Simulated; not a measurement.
# Phonons of CaAgAu in the AlB2 type, part 3 of 3

Question: is the lattice of CaAgAu in the AlB2 type stable, and if so, what are its coupling constant and resistivity?

DFT PBE, scalar-relativistic, plane waves, PAW; PAW set soft_1.

So far, highest frequency, solved or plainly interpolated (cm⁻¹): step 5 (phonons by linear response: q 2×2×2, k 4×4×4) 203. Also lowest on path (cm⁻¹): step 5 -48.6. The relaxed cell has a = 4.754, c = 3.597 Å (conventional setting).

The structure was built from a prototype and need not be the compound's stable phase.

### 6. Phonons: q 3×3×2, k 6×6×6

An imaginary mode on so few k-points may come from the sampling, so the phonons are repeated with another q and k mesh.

File input.yaml:

```yaml
crystal:
  lattice:
    - [4.754141808, 0.0, 0.0]
    - [-2.377070904, 4.1172075789, 0.0]
    - [0.0, 0.0, 3.59730781]
  atoms:
    - { symbol: Ca, position: [0.0, 0.0, 0.0] }
    - { symbol: Ag, position: [0.3333333333, 0.6666666667, 0.5] }
    - { symbol: Au, position: [0.6666666667, 0.3333333333, 0.5] }
kpoints:
  mp_grid: { grid: [6, 6, 6] }
hamiltonian:
  xc: pbe
  pseudopotentials: { kind: paw, paw: { folder: soft_1 } }
scf:
  occupations: { method: methfessel_paxton, width: 0.2 }
output:
  eigenvalues: true
phonons:
  method: dfpt
  qmesh: [3, 3, 2]
  temperatures: { t_max: 1000, t_step: 50 }
  qpath:
    path:
      - [[0.0, 0.0, 0.0], [0.5, 0.0, 0.0], [0.33333333, 0.33333333, 0.0], [0.0, 0.0, 0.0], [0.0, 0.0, 0.5], [0.5, 0.0, 0.5], [0.33333333, 0.33333333, 0.5], [0.0, 0.0, 0.5]]
      - [[0.5, 0.0, 0.5], [0.5, 0.0, 0.0]]
      - [[0.33333333, 0.33333333, 0.5], [0.33333333, 0.33333333, 0.0]]
    npoints: 10
```

Command:

```console
$ dft run input.yaml --threads 4 --pin off --max-ram 12288MiB --backend cpu --events-out ev --progress --plain --runs-dir out
```

Numbers of over 12 decimals in the logs are rounded to 6 here.

Log:

```text
[...]
Crystal: 3 atoms, lattice volume = 70.413 Å³
Basis set: ecut = 420 eV, 1327 PW (Γ), exchange–correlation on 64×64×50 points (8 copies of the dense FFT grid, shifted against one another)
Bands: 29, of which v1, the nominal top of the filled ones, is band 24 counted from 1 (23 counted from 0)
Symmetry: 12 space group operations
k-points: 28 of 216 (time reversal used)
[...]
SCF iter   1: F=—  HF=-22571.809823 eV  |F-HF|=—  |Δ(HF+E_count)|=         —  Δρ=3.24e-1  dr2=1.70e2  ethr=3.10e-3  ⟨swp⟩=8.9  Hψ=9169  notcnv=0
automatic band count: the SCF goes on with 34 bands, as 29 were too few: they end inside the smearing window of the response
[...]
SCF iter   2: F=—  HF=-22563.405747 eV  |F-HF|=—  |Δ(HF+E_count)|=    8.40e0  S|Δr|=    0.00e0  Δρ=1.13e-1  dr2=1.65e1  ethr=3.10e-3  ⟨swp⟩=3.4  Hψ=2017  notcnv=0  defer=63
[...]
SCF iter  14: F=-22560.229968 eV  HF=-22560.229968 eV  |F-HF|=7.28e-12  |Δ(HF+E_count)|=  3.64e-12  S|Δr|=    0.00e0  Δρ=3.89e-8  dr2=1.44e-12  ethr=1.00e-12  ⟨swp⟩=11.7  Hψ=4697  notcnv=0
SCF 1 converged in 14 iterations: F = -22560.229968 eV  dr2 = 1.44e-12
[...]
SCF iter   3: F=-22560.229968 eV  HF=-22560.229968 eV  |F-HF|=3.64e-12  |Δ(HF+E_count)|=  2.18e-11  S|Δr|=    0.00e0  Δρ=1.55e-7  dr2=6.78e-12  ethr=1.00e-12  ⟨swp⟩=3.8  Hψ=2224  notcnv=0
SCF 2 converged in 3 iterations: F = -22560.229968 eV  dr2 = 6.78e-12
[...]
SCF converged after 14 iterations
[...]
Free energy (F): -22560.229968 eV
[...]
Internal energy: -22560.229264 eV  (E = F + TS)
E sigma→0 (E₀):  -22560.229792 eV
Entropy (-TS):   -0.000704 eV (-0.235 meV/atom)
Fermi energy:    12.062493 eV
[...]
--- Band table (eV; the first three rows and the last of 28) ---
  k-point 0: bands = [... 20 lower, 8.0507, 8.5888, 8.5888, 13.2696, 13.2696, 13.9295, 16.0625, 16.3065, ... 6 higher]
  k-point 1: bands = [... 20 lower, 8.2689, 8.5245, 8.5245, 13.7222, 13.7222, 13.9664, 15.8254, 15.8290, ... 6 higher]
  k-point 2: bands = [... 20 lower, 8.4116, 8.4116, 8.7591, 12.1393, 14.8142, 14.8142, 15.2940, 15.2940, ... 6 higher]
  k-point 27: bands = [... 20 lower, 8.7178, 9.4118, 10.0897, 10.8307, 12.5995, 12.7846, 13.0321, 16.1887, ... 6 higher]
[...]
ASR residual: 6.454e-5 → 0.000e0 eV/Å²; symmetrization residual: 1.672e-5 eV/Å²
  ASR residual per site (eV/Å²): 6.45e-5 7.92e-6 2.61e-5
  Γ frequencies (cm⁻¹): 0.00 0.00 0.00 55.15 126.64 126.64 133.18 149.22 149.22
--- Phonons (arbitrary-q DFPT): 6 irreducible q on the 3×3×2 mesh ---
[...]
interpolated dispersion: 93 rows × 9 modes
[...]
```

The job ended after 2.3 min (4 threads of AMD EPYC 7B13 (Zen 3), shared host; peak memory 0.87 GiB; 8.3 min of CPU time).

Numbers from this step:

| Item | Value |
| --- | --- |
| share of imaginary modes in the plain interpolation between solved wavevectors | 0.0321 |
| highest frequency, solved or plainly interpolated | 204.4 cm⁻¹ |

Solved on the 3×3×2 mesh alone; all other wavevectors are interpolated. The phonon branches at the labelled points (cm⁻¹):

```csv
point,branch 1,branch 2,branch 3,branch 4,branch 5,branch 6,branch 7,branch 8,branch 9
Γ,0,0,0,55,127,127,133,149,149
halfway,26,28,53,64,118,123,133,149,156
M,37,41,53,82,106,128,131,144,159
halfway,38,42,55,85,104,129,130,145,156
K,38,42,56,88,101,128,129,150,151
halfway,30,31,53,71,113,126,132,148,156
Γ,0,0,0,55,127,127,133,149,149
halfway,33,33,34,44,122,122,147,147,168
A,16,45,49,49,116,116,144,144,200
halfway,-16,24,45,64,121,122,137,145,199
L,-43,24,41,83,124,125,128,146,202
halfway,-40,15,42,87,121,126,128,146,203
H,-36,-14,43,92,120,127,127,145,204
halfway,-19,16,44,69,121,124,136,144,200
A,16,45,49,49,116,116,144,144,200
jump to L,-43,24,41,83,124,125,128,146,202
halfway,16,37,41,83,114,125,135,154,172
M,37,41,53,82,106,128,131,144,159
jump to H,-36,-14,43,92,120,127,127,145,204
halfway,25,28,43,90,108,128,142,146,173
K,38,42,56,88,101,128,129,150,151
```

The phonon branches as a text plot (rows in cm⁻¹):

```
    199 |                       ********************      **
    189 |                      *                    *
    179 |                     *                      *      *
    168 |                    *                        *      *
    158 |  ******* *****                              ****    *
    148 |********************************************* **********
    137 |****         ******       ***        ***    ****   ****
    127 |*********************       **********    **************
    117 |  ***        **      *******    ********** ***   **
    106 |     ********                                 ***  *****
     96 |                                 **              ***
     86 |     *******                  ***  **     *******   ****
     75 |   **       **              **       *
     65 |              *            *          *
     55 |********************     **            **      **     **
     44 |     *******        ************************************
     34 | * *********** *    **    *            **  ******    ***
     24 |  *           *   **  *    *****      *   *        **
     14 |**             ** *    ****     *   ** ***   *     *
      3 |*               **                    *
     -7 |                                 * *              *
    -17 |                           *      *         *    *
    -28 |                                     *     *      *
    -38 |                            *********     *      *
         Γ     M  K       Γ      A     L   H     A|L    M|H     K
```

Lowest modes at the softest wavevector of the mesh. Modes at q = (-0.333, -0.333, 0.500), with each element's share of the kinetic energy (negative means imaginary):

```csv
mode,frequency (cm⁻¹),Ca %,Ag %,Au %
1,-36.2,13,87,0
2,-14.0,6,0,94
3,43.2,0,31,69
4,92.3,0,0,100
5,119.6,94,0,6
6,127.0,87,13,0
```

Displacements in mode 1 (-36.2 cm⁻¹), the largest set to 1, in the home cell (x, y, z of the real part, then of the imaginary part):
```
Ca1 0.00 0.45 0.00 0.45 0.00 0.00
Ag2 0.00 0.00 1.00 0.00 0.00 0.00
Au3 0.00 0.00 0.00 0.00 0.00 0.00
```

Displacements in mode 5 (119.6 cm⁻¹), the largest set to 1, in the home cell (x, y, z of the real part, then of the imaginary part):
```
Ca1  0.87  0.50  0.00 -0.50  0.87  0.00
Ag2  0.00  0.00  0.00  0.00  0.00  0.00
Au3  0.00  0.00 -0.16  0.00  0.00  0.00
```

The modes has structure finer than the step of the table below, so its rows give means over 5 cm⁻¹, whole bins alone (the curve runs from -52 to 220 cm⁻¹). Peaks (cm⁻¹: height): Ag 41.9: 0.0545, 146.2: 0.0762; Au 41.9: 0.0883, 83.0: 0.0450, 146.2: 0.0274; Ca 124.0: 0.115, 173.5: 0.0194, 199.1: 0.0259.

Phonopy on the run's constants, 13x13x15 mesh, Gaussian sigma 2.0 cm⁻¹. Table of modes by wavenumber; means over each step; values in 1/cm⁻¹/cell:

```csv
wavenumber (cm⁻¹),Ag,Au,Ca
-45,7.5e-4,2.6e-4,1.8e-4
-40,0.00469,0.00135,0.00104
-35,0.00843,0.00207,0.00166
-30,0.00703,0.00170,0.00126
-25,0.00563,0.00202,0.00100
-20,0.00603,0.00196,9.6e-4
-15,0.00372,0.00153,5.6e-4
-10,0.00225,0.00121,2.9e-4
-5,1.8e-4,3.2e-4,3.5e-5
0,3.8e-4,0.00122,1.2e-4
5,0.00166,0.00285,3.1e-4
10,0.00459,0.00603,6.8e-4
15,0.00718,0.0149,0.00120
20,0.0112,0.0262,0.00179
25,0.0156,0.0409,0.00248
30,0.0195,0.0532,0.00302
35,0.0234,0.0528,0.00245
40,0.0435,0.0714,0.00201
45,0.0357,0.0450,0.00105
50,0.0327,0.0110,9.3e-4
55,0.0224,0.00943,6.1e-4
60,0.00481,0.00883,1.9e-4
65,0.00344,0.00943,1.1e-4
70,0.00446,0.0135,1.2e-4
75,0.00542,0.0202,1.2e-4
80,0.00735,0.0347,4.1e-4
85,0.00563,0.0367,7.4e-4
90,0.00118,0.0148,3.4e-4
95,9.2e-5,0.00143,6.2e-5
100,0.00193,2.7e-4,0.00248
105,0.00701,0.00189,0.0131
110,0.00859,0.00379,0.0229
115,0.00846,0.00526,0.0386
120,0.0115,0.00897,0.0900
125,0.0241,0.0117,0.104
130,0.0224,0.00578,0.0458
135,0.0248,0.00601,0.0358
140,0.0317,0.0104,0.0298
145,0.0624,0.0226,0.0255
150,0.0575,0.0196,0.0270
155,0.0320,0.0119,0.0159
160,0.0121,0.00444,0.0173
165,0.00163,5.2e-4,0.00624
170,4.5e-4,9.4e-5,0.00647
175,0.00127,2.7e-4,0.0154
180,2.8e-4,6.4e-5,0.00408
185,7.1e-4,1.2e-4,0.0150
190,5.6e-4,1.0e-4,0.0114
195,7.3e-4,1.1e-4,0.0204
200,8.2e-4,1.3e-4,0.0225
205,2.1e-4,3.4e-5,0.00538
210,3.3e-6,2.0e-7,1.0e-4
215,0,0,0
```

No LO-TO term; unit eigenvectors of the mass-weighted matrix. The modes at Γ (shares of kinetic energy by element, %):

```csv
mode,frequency (cm⁻¹),symmetry,Ca %,Ag %,Au %
1,0.0,unnamed,12,31,57
2,0.0,unnamed,12,31,57
3,0.0,unnamed,12,31,57
4,55.2,A2'',2,59,39
5,126.6,E',70,3,26
6,126.6,E',70,3,26
7,133.2,A2'',87,10,4
8,149.2,E',18,65,17
9,149.2,E',18,65,17
```

Displacements in mode 4 (55.2 cm⁻¹), the largest set to 1:
```
Ca1  0.00  0.00  0.28
Ag2  0.00  0.00  1.00
Au3  0.00  0.00 -0.60
```

Displacements in mode 6 (126.6 cm⁻¹), the largest set to 1:
```
Ca1  0.00  1.00  0.00
Ag2  0.00  0.13  0.00
Au3  0.00 -0.28  0.00
```

Among the solved wavevectors the lowest mode, translations apart, is -36.2 cm⁻¹, imaginary.

### 7. Summary of results

```yaml
phonon_run_of_the_rows_without_a_label_of_their_own: PBE, q 3×3×2, k 6×6×6
softest_mode_on_the_q_mesh: -36.2 cm⁻¹ at q = (-0.333, -0.333, 0.5)
highest_frequency_solved_or_plainly_interpolated: 204 cm⁻¹
```

The lattice is dynamically unstable at this level: a mode at q = (-0.333, -0.333, 0.5) is imaginary, 36.2i cm⁻¹, so no harmonic coupling constant or resistivity is defined for this structure. These meshes are coarse, and single modes of a metal can move by tens of cm⁻¹ with the k mesh. The coarser mesh found an imaginary mode at another wavevector, which this mesh lacks. Spin–orbit coupling, left out here, matters for Au. The phonon runs are not spin-polarised. The structure was built by hand as an ordered model, and its stability against other phases was not tested.

[Logs are printed without paths, hosts, clocks, repeated set-up lines and the standing remarks that a program may print on its own settings, such as how far it seeks lower states.]

[Hosts, paths, dates, database ids (printed as entryN), source tags and the programs' standing remarks are cut or masked in the printed files.]
